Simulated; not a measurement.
# Ba5Sr3Si8 (Sr on 38 % of the Ba sites, one arrangement): unfolded bands, part 2 of 3

Wanted: the spectral function A(k,E) of Ba5Sr3Si8 (Sr on 38 % of the Ba sites, one arrangement) along the parent's path.

DFT, PBE, plane-wave PAW, default files, scalar-relativistic (the session's first sound run).

So far: The structure; Relaxing the atoms.

The structure was built from a prototype and need not be the compound's stable phase.

### Step 3. Unfolding onto the small cell

The supercell folds the bands of 4 small cells together. Projecting each state on the small cell's wave vectors undoes that and gives the initial-state part of what angle-resolved photoemission maps, without matrix elements.

input.yaml

```yaml
crystal:
  lattice:
    - [2.476875, 5.8521875, 0.0]
    - [0.0, 0.0, 8.19375]
    - [7.430625, -5.8521875, 4.096875]
  atoms:
    - { symbol: Sr, position: [0.8019510578, 0.0894067697, 0.0679591238] }
    - { symbol: Sr, position: [0.8019510578, 0.5926341066, 0.0679591238] }
    - { symbol: Ba, position: [0.2818651311, 0.3386464085, 0.5715480628] }
    - { symbol: Ba, position: [0.2818651311, 0.8398055287, 0.5715480628] }
    - { symbol: Ba, position: [0.7125965676, 0.1609410996, 0.4281178008] }
    - { symbol: Sr, position: [0.693210667, 0.6585413258, 0.4329173485] }
    - { symbol: Ba, position: [0.2167607967, 0.411017043, 0.9279659139] }
    - { symbol: Ba, position: [0.2185535778, 0.9108932908, 0.9282134185] }
    - { symbol: Si, position: [0.3412257495, 0.0129991145, 0.2184240567] }
    - { symbol: Si, position: [0.3412257495, 0.5185768288, 0.2184240567] }
    - { symbol: Si, position: [0.837366651, 0.2664134215, 0.721605133] }
    - { symbol: Si, position: [0.837366651, 0.7619814455, 0.721605133] }
    - { symbol: Si, position: [0.1609018441, 0.2373431573, 0.2753136854] }
    - { symbol: Si, position: [0.1522248848, 0.7349312547, 0.2801374906] }
    - { symbol: Si, position: [0.6578170508, 0.482771894, 0.7844562119] }
    - { symbol: Si, position: [0.6631174325, 0.9830973111, 0.7838053778] }
kpoints:
  mp_grid: { grid: [6, 4, 4] }
scf:
  occupations: { method: fermi_dirac, width: 0.05 }
  n_extra_bands: 24
hamiltonian:
  xc: pbe
  pseudopotentials: { kind: paw }
output:
  forces: true
  stress: true
  efg: { contact_densities: true }
  dos:
    projected: true
    de: 0.05
    e_range: [-30, 12]
    method: { smearing: { sigma: 0.1, scheme: gaussian } }
  eigenstates:
    kpoints:
      - [0.0, 0.0, 0.0]
      - [0.08333333, 0.0, -0.08333333]
      - [0.16666667, 0.0, -0.16666667]
      - [0.25, 0.0, -0.25]
      - [0.33333333, 0.0, -0.33333333]
      - [0.41666667, 0.0, -0.41666667]
      # [... 34 more points ...]
      - [-0.46579717, 0.0, 0.1026085]
      - [0.5, 0.0, 0.0]
    e_range: [-9.0, 4.0]
    unfold: { supercell_matrix: [[0, 1, 0], [0, 0, 2], [2, 1, 1]] }
  write_density: true
  write_potential: true
  elf: true
  volumetric_format: npy
```

Command:

```sh
> dft run input.yaml --threads 4 --pin off --max-ram 12288MiB --backend cpu --events-out ev --progress --plain --runs-dir out
```

Numbers of over 12 decimals in the logs are rounded to 6 here.

What it wrote:

```text
[...]
Sr, Ba: output.efg is read without spin–orbit coupling, which moves field gradients at and beside such atoms by some per cent and up to a factor of two; PAW files take it under magnetization.noncollinear and magnetization.spin_orbit
[...]
Crystal: 16 atoms, lattice volume = 475.078 Å³
Basis set: ecut = 420 eV, 9313 PW (Γ), exchange–correlation on 90×120×144 points (8 copies of the dense FFT grid, shifted against one another)
Bands: 80, of which v1, the nominal top of the filled ones, is band 56 counted from 1 (55 counted from 0)
Symmetry: 2 space group operations
[...]
k-points: 34 of 96 (time reversal used)
[...]
SCF iter   1: F=—  HF=-45473.981572 eV  |F-HF|=—  |Δ(HF+E_count)|=         —  Δρ=1.99e-3  dr2=5.11e-2  ethr=1.77e-3  ⟨swp⟩=12.8  Hψ=17113  notcnv=0  defer=123
[...]
SCF iter   7: F=-45473.975981 eV  HF=-45473.975981 eV  |F-HF|=3.08e-9  |Δ(HF+E_count)|=   1.96e-8  Δρ=1.78e-6  dr2=3.15e-8  ethr=8.93e-11  ⟨swp⟩=19.9  Hψ=26759  notcnv=0
SCF 1 converged in 7 iterations: F = -45473.975981 eV  dr2 = 3.15e-8
[...]
NSCF: frozen V_eff on 42 k-points
SCF converged after 7 iterations
Free energy (F): -45473.975981 eV
[...]
Internal energy: -45473.935676 eV  (E = F + TS)
E sigma→0 (E₀):  -45473.955829 eV
Entropy (-TS):   -0.040306 eV (-2.519 meV/atom)
Fermi energy:    8.258359 eV
[...]
--- Forces (eV/Å), atoms counted from 1 ---
  atom   1  Sr    -0.00376378     0.00407469     0.01021280
  atom   2  Sr    -0.00376378     0.00407469    -0.01021280
  atom   3  Ba    -0.00305938     0.00709628     0.00716620
  atom   4  Ba    -0.00305938     0.00709628    -0.00716620
  atom   5  Ba    -0.00541664     0.00398622    -0.00000000
  atom   6  Sr     0.00054099    -0.00621339    -0.00000000
  atom   7  Ba     0.00684511     0.00597874     0.00000000
  atom   8  Ba     0.00244941    -0.00041517     0.00000000
  atom   9  Si     0.00375548    -0.01374887     0.01067144
  atom  10  Si     0.00375548    -0.01374887    -0.01067144
  atom  11  Si    -0.01036280     0.00329707    -0.00052023
  atom  12  Si    -0.01036280     0.00329707     0.00052023
  atom  13  Si     0.00110890     0.00138173    -0.00000000
  atom  14  Si    -0.00016982     0.00687819    -0.00000000
  atom  15  Si     0.00777553    -0.00067937     0.00000000
  atom  16  Si     0.01373786    -0.01235937    -0.00000000
  max |Σ_I F_I| component: 1.04e-5 eV/Å
--- Stress (GPa, compression-positive) ---
        0.403195       0.083099      -0.000000
        0.083099       0.942960       0.000000
       -0.000000       0.000000       0.396404
  P = ⅓ Tr σ = 0.5809 GPa (5.809 kbar)
--- PAW observables at the nuclei: V_zz in 10²¹ V/m², potentials from the cell's mean, atoms counted from 1 ---
  atom   1  Sr V_zz =    +2.412111   η = 0.7987   by run symmetry: allowed
            electrostatic potential = -5508.692995 V   contact ρ = 401070.980804 e/Å³
  atom   2  Sr V_zz =    +2.412111   η = 0.7987   by run symmetry: allowed
            electrostatic potential = -5508.692995 V   contact ρ = 401070.980804 e/Å³
  atom   3  Ba V_zz =    -2.068932   η = 0.7476   by run symmetry: allowed
            electrostatic potential = -9622.174553 V   contact ρ = 2065476.537183 e/Å³
  atom   4  Ba V_zz =    -2.068932   η = 0.7476   by run symmetry: allowed
            electrostatic potential = -9622.174553 V   contact ρ = 2065476.537183 e/Å³
  atom   5  Ba V_zz =    +2.444884   η = 0.0783   by run symmetry: allowed
            electrostatic potential = -9622.136945 V   contact ρ = 2065474.452658 e/Å³
  atom   6  Sr V_zz =    +2.501263   η = 0.2892   by run symmetry: allowed
            electrostatic potential = -5508.653282 V   contact ρ = 401071.088407 e/Å³
  atom   7  Ba V_zz =    -2.627845   η = 0.4680   by run symmetry: allowed
            electrostatic potential = -9622.289308 V   contact ρ = 2065476.080041 e/Å³
  atom   8  Ba V_zz =    -2.403413   η = 0.3318   by run symmetry: allowed
            electrostatic potential = -9622.259662 V   contact ρ = 2065476.166589 e/Å³
  atom   9  Si V_zz =    -3.413326   η = 0.7057   by run symmetry: allowed
            electrostatic potential = -1360.994320 V   contact ρ = 12813.442548 e/Å³
  atom  10  Si V_zz =    -3.413326   η = 0.7057   by run symmetry: allowed
            electrostatic potential = -1360.994320 V   contact ρ = 12813.442548 e/Å³
  atom  11  Si V_zz =    +2.916134   η = 0.8632   by run symmetry: allowed
            electrostatic potential = -1361.116992 V   contact ρ = 12813.279506 e/Å³
  atom  12  Si V_zz =    +2.916134   η = 0.8632   by run symmetry: allowed
            electrostatic potential = -1361.116992 V   contact ρ = 12813.279506 e/Å³
  atom  13  Si V_zz =    +3.105405   η = 0.9550   by run symmetry: allowed
            electrostatic potential = -1361.037702 V   contact ρ = 12813.281246 e/Å³
  atom  14  Si V_zz =    -3.372064   η = 0.7042   by run symmetry: allowed
            electrostatic potential = -1360.948874 V   contact ρ = 12813.418393 e/Å³
  atom  15  Si V_zz =    +2.822582   η = 0.6561   by run symmetry: allowed
            electrostatic potential = -1361.106265 V   contact ρ = 12813.209894 e/Å³
  atom  16  Si V_zz =    +2.989505   η = 0.8789   by run symmetry: allowed
            electrostatic potential = -1361.104582 V   contact ρ = 12813.195108 e/Å³
--- Band table (eV; the first three rows and the last of 34) ---
  k-point 0: bands = [... 52 lower, 6.9570, 7.0297, 7.4339, 7.6278, 8.4334, 8.5678, 8.6568, 8.7146, ... 20 higher]
  k-point 1: bands = [... 52 lower, 7.0137, 7.2457, 7.5232, 7.7424, 8.3870, 8.5393, 8.8059, 8.8545, ... 20 higher]
  k-point 2: bands = [... 52 lower, 7.1415, 7.5301, 7.6669, 7.7732, 8.3822, 8.5270, 8.5901, 8.6379, ... 20 higher]
  k-point 33: bands = [... 52 lower, 7.5873, 7.7853, 7.9018, 8.1664, 8.4974, 8.6142, 8.6846, 8.7559, ... 20 higher]
```

Wall time 93 s (4 threads of Intel Xeon Platinum 8375C at 2.90GHz (Ice Lake), shared host); peak memory 2.2 GiB; 6 min of CPU time.

In the SCF lines HF is the Harris–Foulkes energy and dr2 the Hartree energy of the density residual, in eV; the loop may stop once dr2 is under the threshold and the program's other checks hold. Hψ counts applications of the Hamiltonian.

This step gave:

| Item | Value |
| --- | --- |
| pressure | 0.5809 GPa |
| zero of energy | Fermi level |
| share of occupied states in no projected shell | 0.0334 of the occupied states in the window |
| DOS at the Fermi level | 4.795 states/eV/cell |

A(k,E), total over k along the path and E. Zero: Fermi level.

Ten even steps from '0' (0.01 eV⁻¹) to '9' (4.32 eV⁻¹), each cell a mean:
```
689987445532865422343102520130
434435752379775613424654353032
333573356678312364000010004219
544421001320335310000000001585
231002035431132353200025666656
003201641012310342256652100000
122466410001211113210000000000
321211244435432003200011334421
113333223331121123545666433356
887666332233348643554332000000
110001332210131310155556665445
000000023312200032200000002322
000000000021000001000000000000
000000000110000000000000000000
000000123223210000000000000000
333333200000123320000000000000
000000000000000002000000000000
000000000000000000200000000000
000000000000000000110000000011
000000000000000000046666666666
000000000000000000210000000000
000000000000000002100000000000
```
Columns: k along the path (Å⁻¹) from 0 to 3.84 (not evenly spaced); rows upwards: E (eV) from -8.7 to 3.25.

Peaks of A(k,E) at the labelled points: for each region the eleven nearest the zero at most, each over 6 % of that point's highest, and the highest may be left out; weight and spread sum the levels within three half widths or 0.3 eV, so near peaks share levels. Peaks of the spectral function, the first 40 of 67 rows:

| point | weight on | E (eV) | A (1/eV) | weight near the peak | rms spread of levels (eV) |
| --- | --- | --- | --- | --- | --- |
| Γ | total | -5.06 | 3.897 | 0.984 | 0 |
| Γ | total | -2.06 | 4.778 | 2.703 | 0.122 |
| Γ | total | -1.84 | 5.534 | 2.637 | 0.111 |
| Γ | total | -1.34 | 1.274 | 0.261 | 0.028 |
| Γ | total | -0.64 | 3.933 | 1.008 | 0.034 |
| Γ | total | 1.22 | 5.702 | 1.948 | 0.07 |
| Γ | total | 2.14 | 3.797 | 0.913 | 0.031 |
| Γ | total | 2.72 | 4.241 | 1.159 | 0.084 |
| Γ | total | 3.26 | 4.477 | 3.048 | 0.146 |
| Y | total | -1.94 | 7.382 | 1.964 | 0.024 |
| Y | total | -1.5 | 0.758 | 0.083 | 0.086 |
| Y | total | -1.16 | 3.691 | 0.904 | 0.024 |
| Y | total | -0.8 | 0.738 | 0.092 | 0.067 |
| Y | total | -0.34 | 4.722 | 1.945 | 0.082 |
| Y | total | -0.2 | 4.686 | 1.945 | 0.082 |
| Y | total | 1.72 | 6.647 | 1.881 | 0.04 |
| Y | total | 2.08 | 4.097 | 0.958 | 0.023 |
| Y | total | 2.78 | 4.66 | 2.166 | 0.117 |
| Y | total | 3.02 | 4.866 | 2.504 | 0.163 |
| C_0 | total | -4.52 | 3.839 | 0.959 | 0 |
| C_0 | total | -3 | 3.855 | 0.957 | 0 |
| C_0 | total | -2.16 | 4.068 | 1.034 | 0.03 |
| C_0 | total | -1.1 | 4.515 | 1.97 | 0.109 |
| C_0 | total | -0.96 | 4.461 | 1.833 | 0.077 |
| C_0 | total | 0.74 | 3.975 | 1.664 | 0.123 |
| C_0 | total | 0.9 | 3.39 | 1.883 | 0.158 |
| C_0 | total | 1.14 | 1.799 | 0.972 | 0.115 |
| C_0 | total | 1.86 | 4.856 | 1.961 | 0.096 |
| C_0 | total | 2.58 | 1.495 | 1.066 | 0.122 |
| C_0 | total | 2.88 | 4.934 | 1.79 | 0.076 |
| SIGMA_0 | total | -4.52 | 3.839 | 0.959 | 0 |
| SIGMA_0 | total | -3 | 3.855 | 0.957 | 0 |
| SIGMA_0 | total | -2.16 | 4.068 | 1.034 | 0.03 |
| SIGMA_0 | total | -1.1 | 4.515 | 1.97 | 0.109 |
| SIGMA_0 | total | -0.96 | 4.461 | 1.833 | 0.077 |
| SIGMA_0 | total | 0.74 | 3.975 | 1.664 | 0.123 |
| SIGMA_0 | total | 0.9 | 3.39 | 1.883 | 0.158 |
| SIGMA_0 | total | 1.14 | 1.799 | 0.972 | 0.115 |
| SIGMA_0 | total | 1.86 | 4.856 | 1.961 | 0.096 |
| SIGMA_0 | total | 2.58 | 1.495 | 1.066 | 0.122 |

The DOS has structure finer than the step of the table below, so its rows give means over 1 eV, whole bins alone (the curve runs from -29.8 to 3.02 eV). Peaks (eV: height): total -27.9: 39.3, -17.8: 79.4, -13.2: 52.7, 2.8: 21.7; Si 3p -2.5: 10.6, -1.2: 12.3, 0.6: 3.60, 2.9: 3.22; Si 3s -8.9: 5.78, -8.1: 5.59, -7.4: 5.19, -5.5: 4.10; Ba 5d* 0.9: 5.23, 2.9: 9.40; Ba 5p -13.2: 50.8.

* holds the states left over by the projection beside any projected weight of its own, shared among the starred shells. Table of DOS by E, zero at the Fermi level; means over each step; 7 of 12 lines; values in states/eV/cell:

| E (eV) | total | Si 3p | Si 3s | Ba 5d* | Ba 5p | Sr 4d* | Ba 6s |
| --- | --- | --- | --- | --- | --- | --- | --- |
| -29 | 0 | 0 | 0 | 0 | 0 | 0 | 0 |
| -28 | 10.00 | 0.259 | 0.00858 | 0 | 9.2e-4 | 0 | 0.150 |
| -27 | 5.6e-4 | 1.4e-5 | 0 | 0 | 0 | 0 | 9.3e-6 |
| -26 | 0 | 0 | 0 | 0 | 0 | 0 | 0 |
| -25 | 0 | 0 | 0 | 0 | 0 | 0 | 0 |
| -24 | 0 | 0 | 0 | 0 | 0 | 0 | 0 |
| -23 | 0 | 0 | 0 | 0 | 0 | 0 | 0 |
| -22 | 0 | 0 | 0 | 0 | 0 | 0 | 0 |
| -21 | 0 | 0 | 0 | 0 | 0 | 0 | 0 |
| -20 | 0 | 0 | 0 | 0 | 0 | 0 | 0 |
| -19 | 0 | 0 | 0 | 0 | 0 | 0 | 0 |
| -18 | 17.8 | 0.177 | 0.0348 | 0 | 0.0143 | 0 | 0.0495 |
| -17 | 0.172 | 1.0e-3 | 1.3e-4 | 0 | 5.9e-5 | 0 | 1.3e-4 |
| -16 | 0 | 0 | 0 | 0 | 0 | 0 | 0 |
| -15 | 0 | 0 | 0 | 0 | 0 | 0 | 0 |
| -14 | 6.76 | 0.217 | 0.138 | 0 | 6.29 | 0 | 0.0697 |
| -13 | 23.2 | 0.497 | 0.160 | 0 | 22.4 | 0 | 0.110 |
| -12 | 0 | 0 | 0 | 0 | 0 | 0 | 0 |
| -11 | 0 | 0 | 0 | 0 | 0 | 0 | 0 |
| -10 | 0.0197 | 0.00114 | 0.0125 | 4.0e-5 | 0 | 2.4e-5 | 0.00371 |
| -9 | 4.71 | 0.506 | 3.35 | 0.0130 | 0 | 0.00778 | 0.347 |
| -8 | 2.53 | 0.495 | 1.76 | 0.0123 | 0 | 0.00737 | 0.0901 |
| -7 | 2.48 | 0.641 | 1.67 | 0.0197 | 0 | 0.0118 | 0.0421 |
| -6 | 2.33 | 0.659 | 1.54 | 0.0259 | 0 | 0.0156 | 0.0262 |
| -5 | 3.79 | 1.08 | 2.22 | 0.0476 | 0 | 0.0286 | 0.197 |
| -4 | 0.431 | 0.272 | 0.0806 | 0.00444 | 0 | 0.00267 | 0.0294 |
| -3 | 7.73 | 5.94 | 0.334 | 0.141 | 0 | 0.0847 | 0.584 |
| -2 | 9.96 | 8.03 | 0.368 | 0.397 | 0 | 0.238 | 0.414 |
| -1 | 11.4 | 8.37 | 0.313 | 0.996 | 0 | 0.597 | 0.547 |
| 0 | 7.28 | 2.67 | 0.333 | 2.06 | 0 | 1.24 | 0.530 |
| 1 | 11.8 | 2.60 | 0.582 | 4.41 | 0 | 2.65 | 0.888 |
| 2 | 10.7 | 1.96 | 0.581 | 4.27 | 0 | 2.56 | 0.731 |

Sums over each group's atoms; a table of it gives point samples, which can step over narrow peaks. Table of DOS of the group by E, zero at the Fermi level; 7 of 9 lines; values in states/eV:

| E (eV) | Si: Si 3p | Si: Si 3s | Ba: Ba 5p | Ba: Ba 6s | Sr: Sr 5s | Ba: Ba 6p | Sr: Sr 5p |
| --- | --- | --- | --- | --- | --- | --- | --- |
| -28 | 0.631 | 0.0208 | 0.00230 | 0.361 | 0.139 | 0 | 0 |
| -26 | 0 | 0 | 0 | 0 | 0 | 0 | 0 |
| -24 | 0 | 0 | 0 | 0 | 0 | 0 | 0 |
| -22 | 0 | 0 | 0 | 0 | 0 | 0 | 0 |
| -20 | 0 | 0 | 0 | 0 | 0 | 0 | 0 |
| -18 | 0.144 | 0.0310 | 0.0145 | 0.0511 | 0.0102 | 0 | 0 |
| -16 | 0 | 0 | 0 | 0 | 0 | 0 | 0 |
| -14 | 0.0155 | 0.0113 | 0.427 | 0.00450 | 0.00151 | 0 | 2.5e-4 |
| -12 | 0 | 0 | 0 | 0 | 0 | 0 | 0 |
| -10 | 0 | 0 | 0 | 0 | 0 | 0 | 0 |
| -8 | 0.733 | 2.57 | 0 | 0.127 | 0.0633 | 0.163 | 0.0216 |
| -6 | 0.0380 | 0.0807 | 0 | 7.2e-4 | 3.2e-4 | 0.00315 | 5.1e-4 |
| -4 | 0.00671 | 9.2e-5 | 0 | 8.0e-4 | 9.6e-4 | 4.7e-5 | 8.8e-6 |
| -2 | 8.88 | 0.276 | 0 | 0.322 | 0.193 | 0.198 | 0.0425 |
| 0 | 1.55 | 0.233 | 0 | 0.377 | 0.312 | 0.0334 | 0.00592 |
| 2 | 1.78 | 0.487 | 0 | 0.654 | 0.475 | 0.0241 | 0.00523 |

This run's widths, added to any smearing of the DOS itself: Gaussian 0.3 eV, Lorentzian 0.2 eV plus 0.05 an eV of depth. Table of intensity by binding energy, zero at the Fermi level; values in % of the maximum within 13 eV:

| binding energy (eV) | 21.2 eV | 100 eV | 600 eV | 1486.7 eV | 5414.7 eV |
| --- | --- | --- | --- | --- | --- |
| 0 | 49.7 | 18.8 | 6.26 | 2.90 | 1.28 |
| 2 | 56.3 | 88.5 | 16.4 | 5.78 | 2.45 |
| 4 | 5.39 | 12.0 | 3.42 | 1.87 | 1.26 |
| 6 | 8.83 | 22.7 | 8.11 | 4.83 | 3.18 |
| 8 | 12.1 | 34.2 | 13.1 | 8.06 | 5.46 |
| 10 | 2.33 | 7.66 | 5.58 | 4.50 | 3.88 |
| 12 | - | 8.31 | 18.8 | 18.5 | 18.2 |
| 14 | - | 21.5 | 51.7 | 51.1 | 50.5 |
| 16 | - | 5.24 | 15.0 | 12.3 | 8.87 |
| 18 | - | 30.3 | 101 | 77.4 | 45.1 |
| 20 | - | 2.87 | 7.97 | 6.26 | 4.13 |
| 22 | - | 1.62 | 3.02 | 2.48 | 2.06 |
| 24 | - | 2.19 | 2.59 | 2.24 | 2.47 |
| 26 | - | 6.80 | 5.97 | 5.36 | 7.21 |
| 28 | - | 41.1 | 33.5 | 30.4 | 43.0 |

Maxima picked by a test of local sharpness, so broad peaks and shoulders can be missing; peaks within 0.45 eV of a curve's cut are left out. Valence peaks, by row:

| photon energy (eV) | binding energy (eV) | height (% of the maximum within 13 eV) | main shell | its share (%) |
| --- | --- | --- | --- | --- |
| 21.2 | 8.8 | 15.64 | Si 3s | 77.51 |
| 21.2 | 7.4 | 11.67 | Si 3s | 67.45 |
| 21.2 | 6.45 | 11.68 | Si 3s | 61.85 |
| 21.2 | 5.15 | 16.1 | Si 3s | 54.12 |
| 21.2 | 2.05 | 56.68 | Si 3p | 40.23 |
| 21.2 | 0.7 | 100 | Ba 5d* | 50.08 |
| 100 | 27.9 | 41.73 | Ba 5s | 96.55 |
| 100 | 17.75 | 34.52 | Sr 4p | 93.03 |
| 100 | 13.25 | 48.85 | Ba 5p | 83.54 |
| 100 | 8.8 | 44.62 | Si 3s | 84.51 |
| 100 | 7.4 | 32.21 | Si 3s | 75.98 |
| 100 | 6.45 | 30.86 | Si 3s | 72.79 |
| 100 | 5.3 | 39.48 | Si 3s | 69.9 |
| 100 | 2.4 | 97.38 | Si 3p | 90.92 |
| 100 | 1.2 | 100 | Si 3p | 91.63 |
| 600 | 27.9 | 33.97 | Ba 5s | 97.82 |
| 600 | 17.75 | 115.8 | Sr 4p | 98.24 |
| 600 | 13.25 | 121.7 | Ba 5p | 96.99 |
| 600 | 8.8 | 17.75 | Si 3s | 82.11 |
| 600 | 7.4 | 11.88 | Si 3s | 79.61 |
| 600 | 6.45 | 10.93 | Si 3s | 79.38 |
| 600 | 5.35 | 13.46 | Si 3s | 79.53 |
| 600 | 2.4 | 17.95 | Si 3p | 68.73 |
| 600 | 1.2 | 20.4 | Si 3p | 62.56 |
| 1487 | 27.9 | 30.84 | Ba 5s | 98.31 |
| 1487 | 17.75 | 88.46 | Sr 4p | 97.92 |
| 1487 | 13.25 | 121.6 | Ba 5p | 98.09 |
| 1487 | 8.85 | 11.11 | Si 3s | 78.04 |
| 1487 | 6.45 | 6.457 | Si 3s | 80.32 |
| 1487 | 5.35 | 7.781 | Si 3s | 82.22 |
| 1487 | 2.4 | 6.493 | Si 3p | 43.77 |
| 1487 | 1.2 | 7.622 | Si 3p | 38.59 |
| 5415 | 27.9 | 43.68 | Ba 5s | 99.1 |
| 5415 | 17.75 | 51.46 | Sr 4p | 96.36 |
| 5415 | 13.25 | 121.6 | Ba 5p | 98.78 |
| 5415 | 8.85 | 7.673 | Si 3s | 70.69 |
| 5415 | 6.45 | 4.194 | Si 3s | 77.35 |
| 5415 | 5.3 | 5.005 | Si 3s | 79.65 |

The intensity has structure finer than the step of the table below, so its rows give means over 1 eV, whole bins alone (the curve runs from -29.8 to 1.43 eV). Peaks (eV: height): Si K-beta -2.2: 100.0; Si K-beta, E along x -1.1: 154; Si K-beta, E along y -1.3: 112; Si K-beta, E along z -2.5: 88.1; Si L2,3 -8.7: 99.8, -5.3: 74.6.

Shapes are the site's partial DOS without matrix elements, which overweights lines from ligand s bands. Intensity against emission energy less the core level's binding energy, zero at the Fermi level; means over each step; values in % of the unpolarised maximum:

| emission energy less the core level's binding energy (eV) | Si K-beta | Si K-beta, E along x | Si K-beta, E along y | Si K-beta, E along z | Si L2,3 |
| --- | --- | --- | --- | --- | --- |
| -29 | 0.637 | 0.823 | 0.605 | 0.483 | 0.108 |
| -28 | 1.10 | 1.43 | 1.05 | 0.835 | 0.174 |
| -27 | 0.755 | 0.963 | 0.718 | 0.583 | 0.134 |
| -26 | 0.354 | 0.439 | 0.339 | 0.284 | 0.101 |
| -25 | 0.223 | 0.266 | 0.215 | 0.187 | 0.100 |
| -24 | 0.183 | 0.212 | 0.177 | 0.160 | 0.110 |
| -23 | 0.176 | 0.200 | 0.171 | 0.158 | 0.125 |
| -22 | 0.188 | 0.212 | 0.181 | 0.172 | 0.146 |
| -21 | 0.222 | 0.251 | 0.210 | 0.203 | 0.176 |
| -20 | 0.300 | 0.352 | 0.277 | 0.270 | 0.229 |
| -19 | 0.555 | 0.699 | 0.489 | 0.476 | 0.383 |
| -18 | 1.12 | 1.48 | 0.942 | 0.939 | 0.841 |
| -17 | 0.922 | 1.17 | 0.789 | 0.809 | 0.697 |
| -16 | 0.694 | 0.797 | 0.642 | 0.641 | 0.631 |
| -15 | 1.13 | 1.29 | 1.07 | 1.02 | 1.19 |
| -14 | 3.15 | 3.71 | 2.98 | 2.74 | 4.53 |
| -13 | 3.92 | 4.46 | 3.70 | 3.60 | 5.27 |
| -12 | 1.75 | 1.73 | 1.69 | 1.81 | 2.46 |
| -11 | 1.31 | 0.917 | 1.39 | 1.62 | 3.80 |
| -10 | 2.30 | 0.826 | 2.94 | 3.14 | 18.8 |
| -9 | 5.82 | 0.944 | 6.90 | 9.61 | 83.5 |
| -8 | 8.17 | 1.20 | 5.29 | 18.0 | 77.9 |
| -7 | 8.95 | 1.65 | 3.98 | 21.2 | 56.1 |
| -6 | 10.9 | 2.63 | 9.47 | 20.5 | 56.5 |
| -5 | 14.1 | 5.08 | 21.9 | 15.3 | 64.2 |
| -4 | 21.1 | 15.1 | 27.1 | 21.2 | 15.7 |
| -3 | 68.4 | 63.4 | 73.7 | 68.3 | 12.9 |
| -2 | 98.9 | 129 | 98.0 | 69.4 | 14.7 |
| -1 | 88.2 | 147 | 93.9 | 23.1 | 11.1 |
| 0 | 33.4 | 67.0 | 26.3 | 6.63 | 3.41 |

Broadened DOS, unweighted empty DOS against E, zero at the Fermi level; read off at these points:

E (eV), broadened DOS, unweighted empty DOS (states/eV/cell) and a bar:
```
    -0.93        0.0 
    -0.72        0.0 
    -0.62        0.0 
    -0.42        0.1 
    -0.33        0.4 #
    -0.12        1.8 ####
    -0.03        3.2 #######
     0.07        5.1 ###########
     0.17        7.1 ###############
     0.38       10.7 #######################
     0.57       12.4 ###########################
     0.68       12.6 ###########################
     0.88       12.2 ##########################
     0.97       11.8 #########################
     1.18       11.2 ########################
     1.38       10.6 #######################
     1.48       10.2 ######################
     1.68        9.6 #####################
     1.88        9.7 #####################
     1.98       10.3 ######################
     2.17       11.6 #########################
     2.27       12.3 ##########################
     2.48       14.0 ##############################
```

(Continued in part 3 of 3.)

[Logs are printed without paths, hosts, clocks, repeated set-up lines and the standing remarks that a program may print on its own settings, such as how far it seeks lower states.]

[Hosts, paths, dates, database ids (printed as entryN), source tags and the programs' standing remarks are cut or masked in the printed files.]

[Maps of the electrostatic potential energy from the program leave out the sawtooth potential of an applied field or a dipole correction, so their vacuum need not be flat; work functions include it.]
